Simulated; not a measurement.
# Phonon-limited resistivity of NbIn2 in the AlB2 type, part 3 of 4

Aim: how strongly do electrons couple to phonons in NbIn2 in the AlB2 type, and what resistivity does that give?

DFT PBEsol, scalar-relativistic, plane waves, PAW; PAW set soft_1.

So far. Step 6 (Lattice stability: q 3×3×2, k 6×6×8): Among the solved wavevectors the lowest mode, translations apart, is 18.6 cm⁻¹, so these are real on this k mesh. The relaxed cell has a = 4.888, c = 2.899 Å (conventional setting).

The structure was built from a prototype and need not be the compound's stable phase.

## 7. Coupling and resistivity: q 3×3×2, k 6×6×8, scattering 8×8×12

Phonons, couplings and the Boltzmann equation in one run.

Input file input.yaml:

```yaml
crystal:
  lattice:
    - [4.8884644561, 0.0, 0.0]
    - [-2.444232228, 4.2335344045, 0.0]
    - [0.0, 0.0, 2.8992335142]
  atoms:
    - { symbol: Nb, position: [0.0, 0.0, 0.0] }
    - { symbol: In, position: [0.3333333333, 0.6666666667, 0.5] }
    - { symbol: In, position: [0.6666666667, 0.3333333333, 0.5] }
kpoints:
  mp_grid: { grid: [6, 6, 8] }
hamiltonian:
  xc: pbesol
  pseudopotentials: { kind: paw, paw: { folder: soft_1 }, xc_functional: pbe }
scf:
  occupations: { method: methfessel_paxton, width: 0.2 }
output:
  eigenvalues: true
phonons:
  method: dfpt
  qmesh: [3, 3, 2]
  temperatures: { t_max: 1000, t_step: 50 }
  qpath:
    path:
      - [[0.0, 0.0, 0.0], [0.5, 0.0, 0.0], [0.33333333, 0.33333333, 0.0], [0.0, 0.0, 0.0], [0.0, 0.0, 0.5], [0.5, 0.0, 0.5], [0.33333333, 0.33333333, 0.5], [0.0, 0.0, 0.5]]
      - [[0.5, 0.0, 0.5], [0.5, 0.0, 0.0]]
      - [[0.33333333, 0.33333333, 0.5], [0.33333333, 0.33333333, 0.0]]
    npoints: 10
  electrical_resistivity:
    mesh: [8, 8, 12]
    temperatures: [20.0, 50.0, 77.0, 100.0, 150.0, 200.0, 300.0, 400.0, 600.0, 800.0]
  superconductivity: { mesh: [8, 8, 12] }
```

The run is started by

```console
> dft run input.yaml --threads 4 --pin off --max-ram 12288MiB --backend cpu --events-out ev --progress --plain --runs-dir out
```

Numbers of over 12 decimals in the logs are rounded to 6 here.

Log:

```text
[...]
Crystal: 3 atoms, lattice volume = 60.001 Å³
Basis set: ecut = 420 eV, 1143 PW (Γ), exchange–correlation on 72×72×40 points (8 copies of the dense FFT grid, shifted against one another)
Bands: 24, of which v1, the nominal top of the filled ones, is band 20 counted from 1 (19 counted from 0)
Symmetry: 24 space group operations
k-points: 35 of 288
[...]
SCF iter   1: F=—  HF=-15546.472947 eV  |F-HF|=—  |Δ(HF+E_count)|=         —  Δρ=4.84e-2  dr2=1.70e0  ethr=3.10e-3  ⟨swp⟩=5.4  Hψ=3758  notcnv=0
[...]
SCF iter   9: F=-15545.836573 eV  HF=-15545.836573 eV  |F-HF|=0.00e0  |Δ(HF+E_count)|=  2.18e-11  S|Δr|=    0.00e0  Δρ=1.42e-7  dr2=8.08e-12  ethr=1.00e-12  ⟨swp⟩=4.0  Hψ=4013  notcnv=0
SCF 1 converged in 9 iterations: F = -15545.836573 eV  dr2 = 8.08e-12
[...]
SCF iter   1: F=—  HF=-15546.472947 eV  |F-HF|=—  |Δ(HF+E_count)|=         —  Δρ=4.84e-2  dr2=1.70e0  ethr=3.10e-3  ⟨swp⟩=5.4  Hψ=3758  notcnv=0
[...]
SCF iter   9: F=-15545.836573 eV  HF=-15545.836573 eV  |F-HF|=1.82e-12  |Δ(HF+E_count)|=  2.18e-11  S|Δr|=    0.00e0  Δρ=1.42e-7  dr2=8.10e-12  ethr=1.00e-12  ⟨swp⟩=1.1  Hψ=2535  notcnv=0
SCF 2 converged in 9 iterations: F = -15545.836573 eV  dr2 = 8.10e-12
[...]
SCF converged after 9 iterations
[...]
Free energy (F): -15545.836573 eV
[...]
Internal energy: -15545.838758 eV  (E = F + TS)
E sigma→0 (E₀):  -15545.837119 eV
Entropy (-TS):   0.002185 eV (0.728 meV/atom)
Fermi energy:    14.895846 eV
[...]
--- Band table (eV; the first three rows and the last of 35) ---
  k-point 0: bands = [... 16 lower, 11.5019, 12.7594, 12.7601, 16.0864, 16.0864, 17.2450, 17.2450, 19.0897]
  k-point 1: bands = [... 16 lower, 11.8213, 12.9896, 13.2819, 15.2749, 15.2749, 18.0433, 18.0433, 19.0033]
  k-point 2: bands = [... 16 lower, 12.7197, 13.7141, 14.0954, 14.1771, 14.1771, 17.4830, 18.5868, 18.5868]
  k-point 34: bands = [... 16 lower, 12.2671, 12.2671, 13.7129, 15.4450, 16.2731, 16.2731, 16.4124, 16.4124]
[...]
ASR residual: 1.391e-4 → 0.000e0 eV/Å²; symmetrization residual: 5.545e-7 eV/Å²
  ASR residual per site (eV/Å²): 1.39e-4 2.72e-5 2.72e-5
  Γ frequencies (cm⁻¹): 0.00 0.00 0.00 41.99 106.98 108.85 108.85 174.22 174.22
--- Phonons (arbitrary-q DFPT): 6 irreducible q on the 3×3×2 mesh ---
[...]
interpolated dispersion: 93 rows × 9 modes
[...]
--- Electrical resistivity: potentials and phonons of a 3×3×2 supercell ---
  scattering by harmonic phonons alone, with no dipole-dipole term; scattering by other electrons, impurities, surfaces and spin disorder is left out, and so is spin–orbit coupling
  the resistivity is that of a variational response, whose dependence on the energy is improved iteratively
  at the Fermi level of each mesh (of a tensor a third of its trace):
           mesh   spin    states/(eV spin)  plasma energy (eV)         λ      λ_tr    ħω_log (meV)
         8×8×12                     0.8448              4.1519    0.6831    0.8603          10.016
          4×4×6                     0.9304              4.1488    0.6327    0.8748          10.204
  resistivity on the deck's mesh, µΩ·cm:
     T (K)       trace/3  mesh converged            xx            yy            zz    lowest order   relaxation time
     20.00     3.9031e-1              no     5.1101e-1     5.1101e-1     1.4890e-1       8.4443e-1         4.3634e-1
     50.00      4.7260e0              no      5.9228e0      5.9228e0      2.3326e0        6.8536e0          5.0163e0
     77.00      1.0292e1              no      1.2789e1      1.2789e1      5.2997e0        1.3599e1          1.0859e1
    100.00      1.5012e1              no      1.8606e1      1.8606e1      7.8246e0        1.9273e1          1.5806e1
    150.00      2.4789e1              no      3.0669e1      3.0669e1      1.3029e1        3.1163e1          2.6054e1
    200.00      3.4131e1              no      4.2208e1      4.2208e1      1.7977e1        4.2641e1          3.5859e1
    300.00      5.2207e1              no      6.4536e1      6.4536e1      2.7551e1        6.5034e1          5.4851e1
    400.00      6.9917e1              no      8.6386e1      8.6386e1      3.6980e1        8.7268e1          7.3450e1
    600.00      1.0479e2              no      1.2932e2      1.2932e2      5.5731e1        1.3223e2          1.1001e2
    800.00      1.3899e2              no      1.7125e2      1.7125e2      7.4486e1        1.7792e2          1.4582e2
  mean free path at 20 K (of a tensor a third of its trace): 805 nm by what each carries, 485 by the Fermi surface alone
  Hall coefficient in a weak field at 20 K (a third of the trace): 8.693e-11 m³/C (how far it moves between the two finest meshes is not known); by each state's relaxation time: 1.989e-10 m³/C; by a constant relaxation time: -8.537e-10 m³/C
[...]
the resistivity times a path that all electrons share, by the Fermi surface of the deck's mesh alone (a third of the trace): 1.611e-15 Ω·m²
  not converged in the mesh (λ; λ_tr; the resistivity at 20 K by 58.54 %; the resistivity at 50 K by 8.38 %; the resistivity at 77 K by 3.78 %; the resistivity at 100 K by 3.37 %; the resistivity at 150 K by 3.84 %; the resistivity at 200 K by 5.25 %; the resistivity at 300 K by 6.95 %; the resistivity at 400 K by 7.59 %; the resistivity at 600 K by 7.94 %; the resistivity at 800 K by 8.32 %): between neighbouring me [...]
  vibrations of 18 cells: unjudged by the run; compare a larger repeat
  the changes of the potential over all sites missed a rigid shift's by 0.00 % (the site terms' by 0.01 %)
  between the force constants' wavevectors the phonons are obtained by Fourier interpolation alone: along a vector of fewer than three repeats the shortest translation of the supercell is 5.798 Å, and under 7.500 Å the phonon self-energy is left out by default: enlarge phonons.supercell (under dfpt, phonons.qmesh)
--- Superconductivity: potentials and phonons of a 3×3×2 supercell ---
           mesh         λ    ħω_log (meV)  μ* declared at (meV)
         8×8×12    0.6831          10.016               12.210
          4×4×6    0.6327          10.204               12.395
  λ by the species' shares of the modes' patterns: Nb 0.3551, In 0.3280
  with the Fermi level up to 24.2 meV (the hardest mode) off, states and modes as they are: density of states 0.8187 to 0.8618 /eV of one spin and cell, λ 0.6636 to 0.6956
  transition temperature on the deck's mesh (K), isotropic and anisotropic, restricted to the Fermi surface (FSR) and over the full bandwidth (FBW), and the last with the density of states resolved in a narrower window:
        μ*   McMillan   Allen–Dynes      iso. FSR      iso. FBW    aniso. FSR    aniso. FBW  narrow window
      0.08      4.473         4.656         4.363         4.362         5.034         5.033          5.032
      0.10      3.805         3.945         3.605         3.604         4.282         4.281          4.280
      0.12      3.178         3.286         2.923         2.923         3.598         3.598          3.597
      0.13      2.883         2.976         2.612         2.611         3.283         3.282          3.282
      0.14      2.599         2.680         2.320         2.319         2.984         2.984          2.984
      0.16      2.073         2.132         1.797         1.796         2.440         2.439          2.439
      0.20      1.197         1.226         0.984         0.981         1.554         1.551          1.553
  isotope coefficients −∂ln Tc/∂ln M under μ* = 0.13, the force constants as they are, of the isotropic transitions restricted to the Fermi surface and over the full bandwidth: Nb 0.255 and 0.255, In 0.147 and 0.147
  gaps at the Fermi level over the full bandwidth under μ* = 0.1, 1.070 K: 0.374 to 1.085 meV
[...]
not converged in the mesh (λ, the transition temperature): between neighbouring meshes, the two finest first, λ moves by 7.38 % and the anisotropic transition temperature over the full bandwidth at μ* = 0.13 by 15.61 %; converged means that the two finest part by at most 2.00 % and 5.00 %
  vibrations of 18 cells: unjudged by the run; compare a larger repeat
[...]
```

It took 2 min on 4 threads of Arm Neoverse V2, shared host; peak memory 0.78 GiB; 7.6 min of CPU time.

This step gave:

| Property | Result |
| --- | --- |
| resistivity at 300 K | 52.21 μΩ cm, mean of the axes |
| coupling constant λ | 0.6831 |
| density of states at the Fermi level | 0.8448 states/eV a spin and cell |
| log mean phonon energy ħω_log | 10.02 meV |
| transport coupling constant λ_tr | 0.9916, 0.9916, 0.5977 (xx, yy, zz) |
| Drude plasma energy | 3.758, 3.758, 4.844 eV (xx, yy, zz) |
| resistivity times mean free path | 18.82, 18.82, 10.71 × 10⁻¹⁶ Ω m² (xx, yy, zz) |
| second-moment phonon energy ħω₂ | 12.21 meV |

Resistivity, by row:

| T (K) | ρ_xx (μΩ cm) | ρ_yy | ρ_zz | ρ by Ziman's lowest order, mean | ρ by relaxation times, mean | within 2 % of the coarser mesh |
| --- | --- | --- | --- | --- | --- | --- |
| 20 | 0.511 | 0.511 | 0.1489 | 0.8444 | 0.4363 | no |
| 50 | 5.923 | 5.923 | 2.333 | 6.854 | 5.016 | no |
| 77 | 12.79 | 12.79 | 5.3 | 13.6 | 10.86 | no |
| 100 | 18.61 | 18.61 | 7.825 | 19.27 | 15.81 | no |
| 150 | 30.67 | 30.67 | 13.03 | 31.16 | 26.05 | no |
| 200 | 42.21 | 42.21 | 17.98 | 42.64 | 35.86 | no |
| 300 | 64.54 | 64.54 | 27.55 | 65.03 | 54.85 | no |
| 400 | 86.39 | 86.39 | 36.98 | 87.27 | 73.45 | no |
| 600 | 129.3 | 129.3 | 55.73 | 132.2 | 110 | no |
| 800 | 171.2 | 171.2 | 74.49 | 177.9 | 145.8 | no |

By its own test the run is not converged in the mesh. λ = 0.683 and 52.2 μΩ cm at 300 K. The run's own test puts 7 % between its two finest meshes on the component of the resistivity at 300 K that moves most, so it is not converged.

## 8. Resistivity: scattering mesh 12×12×20

The next rung changes the scattering mesh, which samples the Fermi surface.

Changes to input.yaml since step 7:

```diff
@@ -29,4 +29,4 @@
   electrical_resistivity:
-    mesh: [8, 8, 12]
+    mesh: [12, 12, 20]
     temperatures: [20.0, 50.0, 77.0, 100.0, 150.0, 200.0, 300.0, 400.0, 600.0, 800.0]
-  superconductivity: { mesh: [8, 8, 12] }
+  superconductivity: { mesh: [12, 12, 20] }
```

Log:

```text
[...]
Crystal: 3 atoms, lattice volume = 60.001 Å³
Basis set: ecut = 420 eV, 1143 PW (Γ), exchange–correlation on 72×72×40 points (8 copies of the dense FFT grid, shifted against one another)
Bands: 24, of which v1, the nominal top of the filled ones, is band 20 counted from 1 (19 counted from 0)
Symmetry: 24 space group operations
k-points: 35 of 288
[...]
0.13      1.158         1.184         1.003         1.005         1.422         1.421          1.421
      0.14      0.976         0.996         0.833         0.836         1.231         1.232          1.231
      0.16      0.664         0.677         0.551         0.557         0.902         0.906          0.903
      0.20      0.243         0.247         0.196         0.203         0.439         0.448          0.441
[...]
vibrations of 18 cells: unjudged by the run; compare a larger repeat
[...]
[key lines of the parts left out:]
SCF converged after 9 iterations
Free energy (F): -15545.836573 eV
Fermi energy:    14.895846 eV
```

Run time: 2.6 min. Hardware: 4 threads; peak memory 1.2 GiB; 9.7 min of CPU time.

This step gave:

```yaml
resistivity_at_300_k: 45.69 μΩ cm, mean of the axes
coupling_constant_lambda: 0.531
density_of_states_at_the_fermi_level: 0.7118 states/eV a spin and cell
log_mean_phonon_energy_omega_log: 10.21 meV
transport_coupling_constant_lambda_tr: 0.7379, 0.7379, 0.4948 (xx, yy, zz)
drude_plasma_energy: 3.551, 3.551, 4.494 eV (xx, yy, zz)
resistivity_times_mean_free_path: 20.99, 20.99, 12.66 × 10⁻¹⁶ Ω m² (xx, yy, zz)
second_moment_phonon_energy_omega: 12.38 meV
```

Resistivity, by row:

| T (K) | ρ_xx (μΩ cm) | ρ_yy | ρ_zz | ρ by Ziman's lowest order, mean | ρ by relaxation times, mean | within 2 % of the coarser mesh |
| --- | --- | --- | --- | --- | --- | --- |
| 20 | 0.3839 | 0.3839 | 0.1502 | 0.6351 | 0.374 | no |
| 50 | 4.642 | 4.642 | 2.251 | 5.706 | 4.334 | no |
| 77 | 10.26 | 10.26 | 5.092 | 11.52 | 9.47 | no |
| 100 | 15.09 | 15.09 | 7.515 | 16.45 | 13.85 | no |
| 150 | 25.24 | 25.24 | 12.55 | 26.92 | 23.01 | no |
| 200 | 35.17 | 35.17 | 17.4 | 37.28 | 31.94 | no |
| 300 | 55.05 | 55.05 | 26.96 | 58.29 | 49.72 | no |
| 400 | 75.28 | 75.28 | 36.54 | 79.98 | 67.67 | no |
| 600 | 116.6 | 116.6 | 55.92 | 125.4 | 104.1 | no |
| 800 | 158.3 | 158.3 | 75.66 | 172.6 | 140.5 | no |

By its own test the run is not converged in the mesh. λ = 0.531 and 45.7 μΩ cm at 300 K, against 0.683 and 52.2 in the run with q 3×3×2, k 6×6×8, scattering 8×8×12 (-22.3 % and -12.5 %). N(E_F) moves by -15.7 % and the coupling-weighted phonon energy by +1.4 %; λ goes as N/ω², which would give -18.0 % if the matrix elements stayed. The run's own test puts 24 % between its two finest meshes on the component of the resistivity at 300 K that moves most, more than that change. By the run's own test λ moves by 18 % between its two finest scattering meshes.

## 9. Electron–phonon run: q 3×3×3, k 6×6×9, scattering 12×12×16

The next rung changes the q mesh, which sets the reach of the force constants and couplings; the k mesh of the density and its response; the scattering mesh, which samples the Fermi surface; the phonon self-energy between the q points, now taken in.

Changes to input.yaml since step 8:

```diff
@@ -10,3 +10,3 @@
 kpoints:
-  mp_grid: { grid: [6, 6, 8] }
+  mp_grid: { grid: [6, 6, 9] }
 hamiltonian:
@@ -20,3 +20,3 @@
   method: dfpt
-  qmesh: [3, 3, 2]
+  qmesh: [3, 3, 3]
   temperatures: { t_max: 1000, t_step: 50 }
@@ -29,4 +29,4 @@
   electrical_resistivity:
-    mesh: [12, 12, 20]
+    mesh: [12, 12, 16]
     temperatures: [20.0, 50.0, 77.0, 100.0, 150.0, 200.0, 300.0, 400.0, 600.0, 800.0]
-  superconductivity: { mesh: [12, 12, 20] }
+  superconductivity: { mesh: [12, 12, 16] }
```

Log:

```text
[...]
Crystal: 3 atoms, lattice volume = 60.001 Å³
Basis set: ecut = 420 eV, 1143 PW (Γ), exchange–correlation on 72×72×40 points (8 copies of the dense FFT grid, shifted against one another)
Bands: 24, of which v1, the nominal top of the filled ones, is band 20 counted from 1 (19 counted from 0)
Symmetry: 24 space group operations
k-points: 35 of 324
[...]
0.14      0.393         0.400         0.316         0.317         0.647         0.646          0.645
      0.16      0.219         0.222         0.171         0.173         0.438         0.439          0.438
      0.20      0.043         0.043    none_found    none_found         0.179         0.182          0.180
  none_found: no transition down to 0.1 K
[...]
vibrations of 27 cells: unjudged by the run; compare a larger repeat
[...]
[key lines of the parts left out:]
SCF converged after 9 iterations
Free energy (F): -15545.841224 eV
Fermi energy:    14.836761 eV
```

Elapsed: 7.7 min, on 4 threads; peak memory 4.6 GiB; 30 min of CPU time.

This step gave:

| Property | Result |
| --- | --- |
| zero point energy | 0.06657 eV/cell |
| highest frequency, solved or plainly interpolated | 188.9 cm⁻¹ |
| Debye temperature (second moment) | 237 K |
| resistivity at 300 K | 36.94 μΩ cm, mean of the axes |
| coupling constant λ | 0.4489 |
| density of states at the Fermi level | 0.7253 states/eV a spin and cell |
| log mean phonon energy ħω_log | 10.81 meV |
| transport coupling constant λ_tr | 0.6086, 0.6086, 0.3882 (xx, yy, zz) |
| Drude plasma energy | 3.565, 3.565, 4.468 eV (xx, yy, zz) |
| resistivity times mean free path | 20.35, 20.35, 12.89 × 10⁻¹⁶ Ω m² (xx, yy, zz) |
| second-moment phonon energy ħω₂ | 13.62 meV |

[end of part 3 of 4]

[Logs are printed without paths, hosts, clocks, repeated set-up lines and the standing remarks that a program may print on its own settings, such as how far it seeks lower states.]

[Hosts, paths, dates, database ids (printed as entryN), source tags and the programs' standing remarks are cut or masked in the printed files.]
